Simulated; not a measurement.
# Converging the field response of a CaS (001) film

Which settings does the induced dipole of a CaS (001) film need, and which can be cut?

Calculated with an electronic-structure code; plane-wave DFT, PBE, built-in PAW, in the first sound run; inputs show where later runs differ.

### 1. The structure

The cell holds 10 atoms: 5 Ca and 5 S. Cell: a = 4.023 Å, b = 4.023 Å, c = 29.380 Å, α = 90.0°, β = 90.0°, γ = 90.0°. It derives from CaS (rocksalt CaS). Vacuum lies along c.

### 2. Single point, setting first choice

The first choice: the default cutoff of 420 eV, a 8×8×1 mesh, 18 Å of vacuum, 0.1 V/Å and a tight threshold. Each later run changes one input against this one; other functionals and files bring their own cutoffs.

File input.yaml:

```yaml
crystal:
  lattice:
    - [4.02343758, 0.0, 0.0]
    - [0.0, 4.02343758, 0.0]
    - [0.0, 0.0, 29.38]
  atoms:
    - { symbol: Ca, position: [0.5, 0.5, 0.3063308373] }
    - { symbol: S, position: [0.0, 0.0, 0.3063308373] }
    - { symbol: Ca, position: [0.0, 0.0, 0.4031654187] }
    - { symbol: S, position: [0.5, 0.5, 0.4031654187] }
    - { symbol: Ca, position: [0.5, 0.5, 0.5] }
    - { symbol: S, position: [0.0, 0.0, 0.5] }
    - { symbol: Ca, position: [0.0, 0.0, 0.5968345813] }
    - { symbol: S, position: [0.5, 0.5, 0.5968345813] }
    - { symbol: Ca, position: [0.5, 0.5, 0.6936691627] }
    - { symbol: S, position: [0.0, 0.0, 0.6936691627] }
kpoints:
  mp_grid: { grid: [8, 8, 1] }
hamiltonian:
  xc: pbe
scf:
  occupations: { method: fixed }
  convergence: { dr2_threshold: 1.0e-10 }
efield:
  axis: 3
  dipole_correction: true
  ramp_position: 0.97
  ramp_width: 0.06
  amplitude: 0.1
output:
  write_potential: true
  write_density: true
  volumetric_format: npy
```

Command:

```console
$ dft run input.yaml --threads 4 --pin off --max-ram 6144MiB --backend cpu --events-out ev --progress --plain --runs-dir out
```

Numbers of over 12 decimals in the logs are rounded to 6 here.

What it wrote:

```text
Engine: dft, x86_64-unknown-linux-gnu
Pseudopotentials: kind: paw
Pseudopotential: Ca, paw, valence charge 10, recommended cutoff 420 eV (normal), Ca.paw
Pseudopotential: S, paw, valence charge 6, recommended cutoff 420 eV (normal), S.paw
Functional definition: PBE
  parameter kappa = 0.804
  parameter beta = 0.066725
  exchange = pbe_x(kappa = kappa, mu = beta*pi^2/3)
  correlation = pbe_c(beta = beta)
Crystal: 10 atoms, lattice volume = 475.605 Å³
Basis set: ecut = 420 eV, 9291 PW (Γ)
Bands: 50, of which v1, the nominal top of the filled ones, is band 40 counted from 1 (39 counted from 0)
Symmetry: 8 space group operations
k-points: 15 of 64
Non-local potential: Ca, projectors of the file, l = 0: 3, l = 1: 2, l = 2: 2
Non-local potential: S, projectors of the file, l = 0: 2, l = 1: 2, l = 2: 2
PAW form: soft (Blöchl's): semilocal exchange-correlation on the pseudo side does not see the compensation charge
PAW one-centre angular grid: Ca, 110 points (default); XC on 64 Gauss nodes
PAW one-centre angular grid: S, 110 points (default); XC on 64 Gauss nodes
Initial density: superposition of atomic densities (neutral atoms: chi_scale 0, normalization atom, screened)
Initial wavefunctions: pseudopotential atomic-orbital guess
Functional: x = pbe(κ = 0.804, μ = 0.219515), c = pbe(β = 0.066725)
SCF iter   1: F=—  HF=-13617.593607 eV  |F-HF|=—  |Δ(HF+E_count)|=         —  Δρ=2.55e-2  dr2=8.05e0  ethr=3.10e-3  p=0.132 e·Å  D=5.02e-2 V/Å  ΔV_dip=-1.47 eV  dr2_dipole=2.63e-3  V_vac-E_F(+/−)=9.70/8.47 eV  ⟨swp⟩=8.8  Hψ=3589  notcnv=0  defer=108
efield: sawtooth ramp at fractional position 0.9700 (set: `efield.ramp_position`, or a place that a band, a saddle search or an elastic batch's reference lends), width 0.0600; the density the first Hamiltonian is built on has a dipole p = 0.132 e·Å; the dipole correction subtracts the counter field D = 5.02e-2 V/Å, which shifts the + side's vacuum level by -1.47 eV against the − side's; the planar-averaged density in the ramp window peaks in size at 5.5e-8 e/Å³
preconditioner: auto → Resta (q_TF=auto, 2.027 Å⁻¹)  ε∞=2.3  [insulator: Δε(μ)=3.103 eV  Ē_g=9.342 eV  n_scr=70 (ndim 8)  ℏωp=10.8 eV  f_vac=0.454  ε∞_Penn≈2.3  vacuum switching on, ρ_ref=6.3e-3 e/Å³]
SCF iter   2: F=—  HF=-13615.424767 eV  |F-HF|=—  |Δ(HF+E_count)|=    2.17e0  Δρ=1.04e-2  dr2=8.52e-1  ethr=3.10e-3  p=0.105 e·Å  D=3.98e-2 V/Å  ΔV_dip=-1.17 eV  dr2_dipole=6.17e-5  V_vac-E_F(+/−)=6.90/5.37 eV  ⟨swp⟩=4.3  Hψ=1569  notcnv=0  defer=107  κ⁻¹=1.0e0(r=1)
SCF iter   3: F=—  HF=-13615.372124 eV  |F-HF|=—  |Δ(HF+E_count)|=   5.26e-2  Δρ=5.44e-3  dr2=1.69e-1  ethr=1.07e-3  p=0.109 e·Å  D=4.16e-2 V/Å  ΔV_dip=-1.22 eV  dr2_dipole=1.98e-5  V_vac-E_F(+/−)=5.87/4.39 eV  ⟨swp⟩=3.3  Hψ=1118  notcnv=0  defer=114  κ⁻¹=2.5e-2(r=2)
SCF iter   4: F=—  HF=-13615.417998 eV  |F-HF|=—  |Δ(HF+E_count)|=   4.59e-2  Δρ=1.17e-3  dr2=9.59e-3  ethr=2.11e-4  p=0.105 e·Å  D=4.01e-2 V/Å  ΔV_dip=-1.18 eV  dr2_dipole=2.40e-5  V_vac-E_F(+/−)=5.32/3.80 eV  ⟨swp⟩=3.5  Hψ=1067  notcnv=0  defer=119  κ⁻¹=2.3e-3(r=3)
SCF iter   5: F=—  HF=-13615.423291 eV  |F-HF|=—  |Δ(HF+E_count)|=   5.29e-3  Δρ=5.16e-4  dr2=9.92e-4  ethr=1.20e-5  p=0.108 e·Å  D=4.12e-2 V/Å  ΔV_dip=-1.21 eV  dr2_dipole=2.39e-6  V_vac-E_F(+/−)=5.17/3.68 eV  ⟨swp⟩=3.8  Hψ=1146  notcnv=0  defer=120  κ⁻¹=2.6e-4(r=4)
SCF iter   6: F=—  HF=-13615.424459 eV  |F-HF|=—  |Δ(HF+E_count)|=   1.17e-3  Δρ=1.46e-4  dr2=8.92e-5  ethr=1.24e-6  p=0.107 e·Å  D=4.09e-2 V/Å  ΔV_dip=-1.20 eV  dr2_dipole=1.21e-6  V_vac-E_F(+/−)=5.18/3.68 eV  ⟨swp⟩=2.6  Hψ=1285  notcnv=0  defer=120  κ⁻¹=3.2e-5(r=5)
SCF iter   7: F=—  HF=-13615.424513 eV  |F-HF|=—  |Δ(HF+E_count)|=   5.38e-5  Δρ=7.23e-5  dr2=1.76e-5  ethr=1.11e-7  p=0.108 e·Å  D=4.11e-2 V/Å  ΔV_dip=-1.21 eV  dr2_dipole=7.66e-8  V_vac-E_F(+/−)=5.17/3.68 eV  ⟨swp⟩=2.0  Hψ=938  notcnv=0  defer=119  κ⁻¹=5.0e-6(r=6)
SCF iter   8: F=—  HF=-13615.424534 eV  |F-HF|=—  |Δ(HF+E_count)|=   2.09e-5  Δρ=1.88e-5  dr2=1.56e-6  ethr=2.20e-8  p=0.108 e·Å  D=4.10e-2 V/Å  ΔV_dip=-1.21 eV  dr2_dipole=4.55e-9  V_vac-E_F(+/−)=5.17/3.67 eV  ⟨swp⟩=2.0  Hψ=1236  notcnv=0  defer=115  κ⁻¹=2.2e-7(r=7)
SCF iter   9: F=—  HF=-13615.424631 eV  |F-HF|=—  |Δ(HF+E_count)|=   9.79e-5  Δρ=6.40e-6  dr2=1.92e-7  ethr=1.95e-9  p=0.108 e·Å  D=4.10e-2 V/Å  ΔV_dip=-1.21 eV  dr2_dipole=2.43e-9  V_vac-E_F(+/−)=5.17/3.67 eV  ⟨swp⟩=2.0  Hψ=1261  notcnv=0  defer=108  κ⁻¹=8.1e-8(r=8)
SCF iter  10: F=—  HF=-13615.424632 eV  |F-HF|=—  |Δ(HF+E_count)|=   1.50e-7  Δρ=2.46e-6  dr2=3.51e-8  ethr=2.40e-10  p=0.108 e·Å  D=4.10e-2 V/Å  ΔV_dip=-1.21 eV  dr2_dipole=4.97e-12  V_vac-E_F(+/−)=5.17/3.67 eV  ⟨swp⟩=2.0  Hψ=948  notcnv=0  defer=108  κ⁻¹=3.4e-8(r=8)
SCF iter  11: F=—  HF=-13615.424632 eV  |F-HF|=—  |Δ(HF+E_count)|=   1.22e-8  Δρ=8.95e-7  dr2=4.17e-9  ethr=4.39e-11  p=0.108 e·Å  D=4.10e-2 V/Å  ΔV_dip=-1.21 eV  dr2_dipole=6.37e-12  V_vac-E_F(+/−)=5.17/3.67 eV  ⟨swp⟩=2.0  Hψ=1225  notcnv=0  defer=108  κ⁻¹=3.4e-8(r=8)
SCF iter  12: F=—  HF=-13615.424632 eV  |F-HF|=—  |Δ(HF+E_count)|=  2.18e-10  Δρ=2.23e-7  dr2=1.82e-10  ethr=5.21e-12  p=0.108 e·Å  D=4.10e-2 V/Å  ΔV_dip=-1.21 eV  dr2_dipole=6.56e-13  V_vac-E_F(+/−)=5.17/3.67 eV  ⟨swp⟩=2.0  Hψ=1225  notcnv=0  defer=108  κ⁻¹=6.7e-8(r=8)
SCF iter  13: F=-13615.424632 eV  HF=-13615.424632 eV  |F-HF|=1.64e-11  |Δ(HF+E_count)|=  3.33e-10  Δρ=6.46e-8  dr2=1.62e-11  ethr=1.00e-12  p=0.108 e·Å  D=4.10e-2 V/Å  ΔV_dip=-1.21 eV  dr2_dipole=9.68e-14  V_vac-E_F(+/−)=5.17/3.67 eV  ⟨swp⟩=29.1  Hψ=4748  notcnv=0
SCF 1 converged in 13 iterations: F = -13615.424632 eV  dr2 = 1.62e-11
  greatest PAW one-centre occupation: 0.995 electrons in one spin orbital (limit 2), on the Ca atom at site 6 (counted from 0), in its partial waves of l = 0
WARN: The output density's exchange-correlation potential varies sharply where the density is thin. Do not read a vacuum level from v_tot or v_xc, or from such a field of the output density. On a cell that repeats whose density bears no net charge and no dipole along the vacuum's axis use v_es (v_loc + v_h of the components); under efield.dipole_correction with no amplitude use v_es + v_field, which holds any externa [...]
SCF converged after 13 iterations
Stability not checked: this state was not tested for a lower state beside it, because the mixer in use, unlike msr1, does not test its closes by its own steps (another_mixer; see scf.mixing.algorithm and scf.lower_state_search)
Free energy (F): -13615.424632 eV
Harris-Foulkes:  -13615.424632 eV  (|F-HF|=1.64e-11)
Internal energy: -13615.424632 eV  (E = F + TS)
E sigma→0 (E₀):  -13615.424632 eV
Fermi energy:    0.634702 eV
Dipole field:    D = 0.041038 V/Å  (p = 0.107863 e·Å, saw-weighted, corrected)
Work function:   not extracted (applied field tilts the vacuum); planar V_es + V_field profile in the machine report
Levels:          The Fermi level and band energies are counted from a zero that moves with the ramp; work functions are not
--- Per-component energies (eV) ---
  E_band       = -1102.876013
  E_kinetic    = 1929.300753
  E_local      = -52025.572112  (includes V_loc(G=0)·N_el)
  E_nonlocal   = 458.182141
  E_hartree    = 25092.173262
  E_xc         = -1178.557117
  E_vxc        = -1301.962200  (∫ρ·V_xc dr)
  E_paw        = -7293.189510  (= ΣΔE_a)
  E_vpaw       = -347.164518  (= ΣTr[D̂ρ^β])
  E_aug_tail   = -0.000021  (compensation charges beyond the density's cutoff)
  E_efield     = -0.008573  (sawtooth field / dipole correction)
  E_vefield    = -0.006360  (∫n·V_field dr)
  E_ewald      = 19402.246545
  E_smearing   = -0.000000  (= −TS)
  E_closure    = 0.000000  (closes the sum)
  Σ components = -13615.424632   (vs F -13615.424632, Δ=0.00e0)
--- Band table (eV; the first three rows and the last of 15) ---
  k-point 0: bands = [... 36 lower, 0.4416, 0.4416, 0.6347, 0.6347, 3.0600, 3.3068, 3.6242, 3.6699, ... 6 higher]
  k-point 1: bands = [... 36 lower, 0.1935, 0.2961, 0.3583, 0.4735, 3.4589, 3.6786, 3.7573, 4.0126, ... 6 higher]
  k-point 2: bands = [... 36 lower, -0.0922, -0.0184, 0.1375, 0.1385, 4.0128, 4.3468, 4.3921, 4.5494, ... 6 higher]
  k-point 14: bands = [... 36 lower, -0.2847, -0.2847, -0.0830, 0.1621, 3.2678, 3.2678, 4.0033, 4.0033, ... 6 higher]
```

It took 7.6 s on 4 threads of Intel Xeon Platinum 8559C (Emerald Rapids), shared host; peak memory 1 GiB.

The column dr2 measures how far the density is from self-consistency, as an energy; F and HF (Harris–Foulkes) agree once it is small.

Numbers from this step:

```yaml
gap_on_the_k_mesh: 2.425 eV
dipole_along_the_normal: 0.1079 e·Å
equivalent_conductor_thickness_p_eps_0ae: 12.06 Å
```

Running mean over 2.845 Å of the planar mean, with the applied field; the ramp of the sawtooth is left out. Electron's electrostatic potential energy less the highest filled level against z:

| z (Å) | electron's electrostatic potential energy less the highest filled level (eV) |
| --- | --- |
| 3.5 | 3.93 |
| 4.0 | 3.98 |
| 4.5 | 4.03 |
| 5.0 | 4.08 |
| 5.5 | 4.11 |
| 6.0 | 4.09 |
| 6.5 | 3.91 |
| 7.0 | 3.09 |
| 7.5 | 0.931 |
| 8.0 | -1.49 |
| 8.5 | -2.68 |
| 9.0 | -2.89 |
| 9.5 | -2.86 |
| 10.0 | -2.82 |
| 10.5 | -2.79 |
| 11.0 | -2.77 |
| 11.5 | -2.77 |
| 12.0 | -2.77 |
| 12.5 | -2.77 |
| 13.0 | -2.77 |
| 13.5 | -2.76 |
| 14.0 | -2.76 |
| 14.5 | -2.75 |
| 15.0 | -2.74 |
| 15.5 | -2.73 |
| 16.0 | -2.71 |
| 16.5 | -2.70 |
| 17.0 | -2.68 |
| 17.5 | -2.66 |
| 18.0 | -2.64 |
| 18.5 | -2.63 |
| 19.0 | -2.63 |
| 19.5 | -2.64 |
| 20.0 | -2.67 |
| 20.5 | -2.66 |
| 21.0 | -2.29 |
| 21.5 | -0.703 |
| 22.0 | 1.87 |
| 22.5 | 3.80 |
| 23.0 | 4.46 |
| 23.5 | 4.67 |
| 24.0 | 4.76 |
| 24.5 | 4.82 |
| 25.0 | 4.88 |
| 25.5 | 4.93 |
| 26.0 | 4.98 |

The dipole corresponds to a conductor 12.057 Å thick.

### 3. Single point, box 29.4 Å

input.yaml, as its differences from that of step 2:

```diff
@@ -29,2 +29,4 @@
   amplitude: 0.1
+basis:
+  ecutwfc: "250 eV"
 output:
```

What it wrote:

```text
Warning: basis.ecutwfc = 250 eV is below the records' recommended 420 eV, and the density's cutoff is lower with it unless basis.ecutrho_ratio is high enough to keep the records' density cutoff: compare with a run at a higher cutoff
[...]
Crystal: 10 atoms, lattice volume = 475.605 Å³
Basis set: ecut = 250 eV, 4315 PW (Γ)
[...]
k-point 0: bands = [... 36 lower, 0.4437, 0.4437, 0.6375, 0.6375, 3.0904, 3.3470, 3.6244, 3.7227, ... 6 higher]
  k-point 1: bands = [... 36 lower, 0.1980, 0.2996, 0.3631, 0.4780, 3.4953, 3.7153, 3.7680, 4.0644, ... 6 higher]
  k-point 2: bands = [... 36 lower, -0.0853, -0.0110, 0.1450, 0.1461, 4.0236, 4.3890, 4.4250, 4.5967, ... 6 higher]
  k-point 14: bands = [... 36 lower, -0.2858, -0.2858, -0.0820, 0.1638, 3.3076, 3.3076, 4.0507, 4.0507, ... 6 higher]
[key lines of the parts left out:]
SCF converged after 13 iterations
Free energy (F): -13614.235800 eV
Fermi energy:    0.637469 eV
Dipole field:    D = 0.040967 V/Å  (p = 0.107675 e·Å, saw-weighted, corrected)
```

The job ended after 3.7 s (4 threads; peak memory 0.66 GiB).

The dipole corresponds to a conductor 12.036 Å thick, -0.17 % from the first choice, at 0.48 times its CPU time.

### 4. Single point, box 29.4 Å (run 2)

input.yaml, as its differences from that of step 3:

```diff
@@ -30,3 +30,3 @@
 basis:
-  ecutwfc: "250 eV"
+  ecutwfc: "330 eV"
 output:
```

What it wrote:

```text
[...]
Crystal: 10 atoms, lattice volume = 475.605 Å³
Basis set: ecut = 330 eV, 6411 PW (Γ)
Bands: 50, of which v1, the nominal top of the filled ones, is band 40 counted from 1 (39 counted from 0)
Symmetry: 8 space group operations
k-points: 15 of 64
[...]
k-point 0: bands = [... 36 lower, 0.4417, 0.4417, 0.6348, 0.6348, 3.0625, 3.3094, 3.6249, 3.6724, ... 6 higher]
  k-point 1: bands = [... 36 lower, 0.1937, 0.2962, 0.3585, 0.4736, 3.4611, 3.6808, 3.7582, 4.0152, ... 6 higher]
  k-point 2: bands = [... 36 lower, -0.0920, -0.0183, 0.1377, 0.1387, 4.0138, 4.3488, 4.3936, 4.5513, ... 6 higher]
  k-point 14: bands = [... 36 lower, -0.2847, -0.2847, -0.0829, 0.1623, 3.2699, 3.2699, 4.0051, 4.0051, ... 6 higher]
[key lines of the parts left out:]
SCF converged after 13 iterations
Free energy (F): -13615.396830 eV
Fermi energy:    0.634783 eV
Dipole field:    D = 0.041035 V/Å  (p = 0.107854 e·Å, saw-weighted, corrected)
```

It took 5.3 s on 4 threads; peak memory 0.8 GiB.

The dipole corresponds to a conductor 12.056 Å thick, -0.01 % from the first choice, at 0.69 times its CPU time.

### 5. Single point, box 29.4 Å (run 3)

input.yaml, as its differences from that of step 4:

```diff
@@ -30,3 +30,3 @@
 basis:
-  ecutwfc: "330 eV"
+  ecutwfc: "600 eV"
 output:
```

What it wrote:

```text
[...]
Crystal: 10 atoms, lattice volume = 475.605 Å³
Basis set: ecut = 600 eV, 15697 PW (Γ)
Bands: 50, of which v1, the nominal top of the filled ones, is band 40 counted from 1 (39 counted from 0)
Symmetry: 8 space group operations
k-points: 15 of 64
[...]
k-point 0: bands = [... 36 lower, 0.4416, 0.4416, 0.6347, 0.6347, 3.0600, 3.3068, 3.6233, 3.6699, ... 6 higher]
  k-point 1: bands = [... 36 lower, 0.1935, 0.2961, 0.3583, 0.4735, 3.4589, 3.6785, 3.7565, 4.0126, ... 6 higher]
  k-point 2: bands = [... 36 lower, -0.0922, -0.0184, 0.1375, 0.1385, 4.0122, 4.3467, 4.3918, 4.5493, ... 6 higher]
  k-point 14: bands = [... 36 lower, -0.2847, -0.2847, -0.0831, 0.1621, 3.2679, 3.2679, 4.0033, 4.0033, ... 6 higher]
[key lines of the parts left out:]
SCF converged after 13 iterations
Free energy (F): -13615.426769 eV
Fermi energy:    0.634706 eV
Dipole field:    D = 0.041038 V/Å  (p = 0.107864 e·Å, saw-weighted, corrected)
```

The job ended after 13 s (4 threads; peak memory 1.6 GiB).

The dipole corresponds to a conductor 12.057 Å thick, +0.00 % from the first choice, at 1.8 times its CPU time.

### 6. Single point, box 29.4 Å (run 4)

input.yaml, as its differences from that of step 5:

```diff
@@ -17,3 +17,3 @@
 kpoints:
-  mp_grid: { grid: [8, 8, 1] }
+  mp_grid: { grid: [1, 1, 1] }
 hamiltonian:
@@ -29,4 +29,2 @@
   amplitude: 0.1
-basis:
-  ecutwfc: "600 eV"
 output:
```

What it wrote:

```text
[...]
Crystal: 10 atoms, lattice volume = 475.605 Å³
Basis set: ecut = 420 eV, 9291 PW (Γ)
Bands: 50, of which v1, the nominal top of the filled ones, is band 40 counted from 1 (39 counted from 0)
Symmetry: 8 space group operations
k-points: 1
[...]
Internal energy: -13597.605022 eV  (E = F + TS)
E sigma→0 (E₀):  -13597.605022 eV
Fermi energy:    0.788942 eV
Dipole field:    D = 0.046728 V/Å  (p = 0.122818 e·Å, saw-weighted, corrected)
Work function:   not extracted (applied field tilts the vacuum); planar V_es + V_field profile in the machine report
[...]
--- Band table (eV) ---
  k-point 0: bands = [... 36 lower, 0.6413, 0.6413, 0.7889, 0.7889, 2.5414, 2.8401, 3.1834, 3.6062, ... 6 higher]
[key lines of the parts left out:]
SCF converged after 14 iterations
Free energy (F): -13597.605022 eV
```

Wall time 0.8 s (4 threads); peak memory 0.46 GiB.

The dipole corresponds to a conductor 13.729 Å thick, +13.86 % from the first choice, at 0.081 times its CPU time.

### 7. Run, box 29.4 Å

input.yaml, as its differences from that of step 6:

```diff
@@ -17,3 +17,3 @@
 kpoints:
-  mp_grid: { grid: [1, 1, 1] }
+  mp_grid: { grid: [2, 2, 1] }
 hamiltonian:
```

What it wrote:

```text
[...]
Crystal: 10 atoms, lattice volume = 475.605 Å³
Basis set: ecut = 420 eV, 9291 PW (Γ)
Bands: 50, of which v1, the nominal top of the filled ones, is band 40 counted from 1 (39 counted from 0)
Symmetry: 8 space group operations
k-points: 3 of 4
[...]
Work function:   not extracted (applied field tilts the vacuum); planar V_es + V_field profile in the machine report
[...]
--- Band table (eV) ---
  k-point 0: bands = [... 36 lower, 0.5278, 0.5278, 0.7143, 0.7143, 3.0755, 3.3225, 3.6384, 3.6805, ... 6 higher]
  k-point 1: bands = [... 36 lower, -0.3764, -0.3590, -0.1840, -0.1597, 4.6708, 4.9844, 5.6107, 5.6855, ... 6 higher]
  k-point 2: bands = [... 36 lower, -0.2170, -0.2170, 0.0120, 0.2470, 3.2622, 3.2622, 3.9997, 3.9997, ... 6 higher]
[key lines of the parts left out:]
SCF converged after 13 iterations
Free energy (F): -13614.310364 eV
Fermi energy:    0.714258 eV
Dipole field:    D = 0.041730 V/Å  (p = 0.109682 e·Å, saw-weighted, corrected)
```

Run time: 1.2 s. Hardware: 4 threads; peak memory 0.71 GiB.

The dipole corresponds to a conductor 12.260 Å thick, +1.69 % from the first choice, at 0.14 times its CPU time.

### 8. Single point, box 29.4 Å (run 5)

input.yaml, as its differences from that of step 7:

```diff
@@ -17,3 +17,3 @@
 kpoints:
-  mp_grid: { grid: [2, 2, 1] }
+  mp_grid: { grid: [4, 4, 1] }
 hamiltonian:
```

What it wrote:

```text
[...]
Crystal: 10 atoms, lattice volume = 475.605 Å³
Basis set: ecut = 420 eV, 9291 PW (Γ)
Bands: 50, of which v1, the nominal top of the filled ones, is band 40 counted from 1 (39 counted from 0)
Symmetry: 8 space group operations
k-points: 6 of 16
[...]
k-point 0: bands = [... 36 lower, 0.4454, 0.4454, 0.6383, 0.6383, 3.0609, 3.3077, 3.6249, 3.6708, ... 6 higher]
  k-point 1: bands = [... 36 lower, -0.0893, -0.0153, 0.1408, 0.1413, 4.0132, 4.3475, 4.3925, 4.5501, ... 6 higher]
  k-point 2: bands = [... 36 lower, -0.4394, -0.4195, -0.2547, -0.2294, 4.6745, 5.0035, 5.6059, 5.6760, ... 6 higher]
  k-point 5: bands = [... 36 lower, -0.2816, -0.2816, -0.0791, 0.1658, 3.2678, 3.2678, 4.0033, 4.0033, ... 6 higher]
[key lines of the parts left out:]
SCF converged after 13 iterations
Free energy (F): -13615.403475 eV
Fermi energy:    0.638292 eV
Dipole field:    D = 0.041050 V/Å  (p = 0.107894 e·Å, saw-weighted, corrected)
```

The job ended after 2.9 s (4 threads; peak memory 0.77 GiB; 10 s of CPU time).

The dipole corresponds to a conductor 12.060 Å thick, +0.03 % from the first choice, at 0.36 times its CPU time.

### 9. Single point, box 29.4 Å (run 6)

input.yaml, as its differences from that of step 8:

```diff
@@ -17,3 +17,3 @@
 kpoints:
-  mp_grid: { grid: [4, 4, 1] }
+  mp_grid: { grid: [16, 16, 1] }
 hamiltonian:
```

What it wrote:

```text
[...]
Crystal: 10 atoms, lattice volume = 475.605 Å³
Basis set: ecut = 420 eV, 9291 PW (Γ)
Bands: 50, of which v1, the nominal top of the filled ones, is band 40 counted from 1 (39 counted from 0)
Symmetry: 8 space group operations
k-points: 45 of 256
[...]
k-point 0: bands = [... 36 lower, 0.4416, 0.4416, 0.6347, 0.6347, 3.0600, 3.3068, 3.6242, 3.6699, ... 6 higher]
  k-point 1: bands = [... 36 lower, 0.3983, 0.4026, 0.5160, 0.5912, 3.1699, 3.4112, 3.6592, 3.7662, ... 6 higher]
  k-point 2: bands = [... 36 lower, 0.1935, 0.2961, 0.3583, 0.4735, 3.4589, 3.6785, 3.7573, 4.0126, ... 6 higher]
  k-point 44: bands = [... 36 lower, -0.2847, -0.2847, -0.0830, 0.1621, 3.2678, 3.2678, 4.0033, 4.0033, ... 6 higher]
[key lines of the parts left out:]
SCF converged after 13 iterations
Free energy (F): -13615.424705 eV
Fermi energy:    0.634674 eV
Dipole field:    D = 0.041038 V/Å  (p = 0.107863 e·Å, saw-weighted, corrected)
```

Wall time 22 s (4 threads); peak memory 1.5 GiB.

The dipole corresponds to a conductor 12.057 Å thick, +0.00 % from the first choice, at 3.0 times its CPU time.

(Continued in part 2 of 3.)

[Logs are printed without paths, hosts, clocks, repeated set-up lines and the standing remarks that a program may print on its own settings, such as how far it seeks lower states.]

[Hosts, paths, dates, database ids (printed as entryN), source tags and the programs' standing remarks are cut or masked in the printed files.]

[Maps of the electrostatic potential energy from the program leave out the sawtooth potential of an applied field or a dipole correction, so their vacuum need not be flat; planar profiles and work functions include it.]
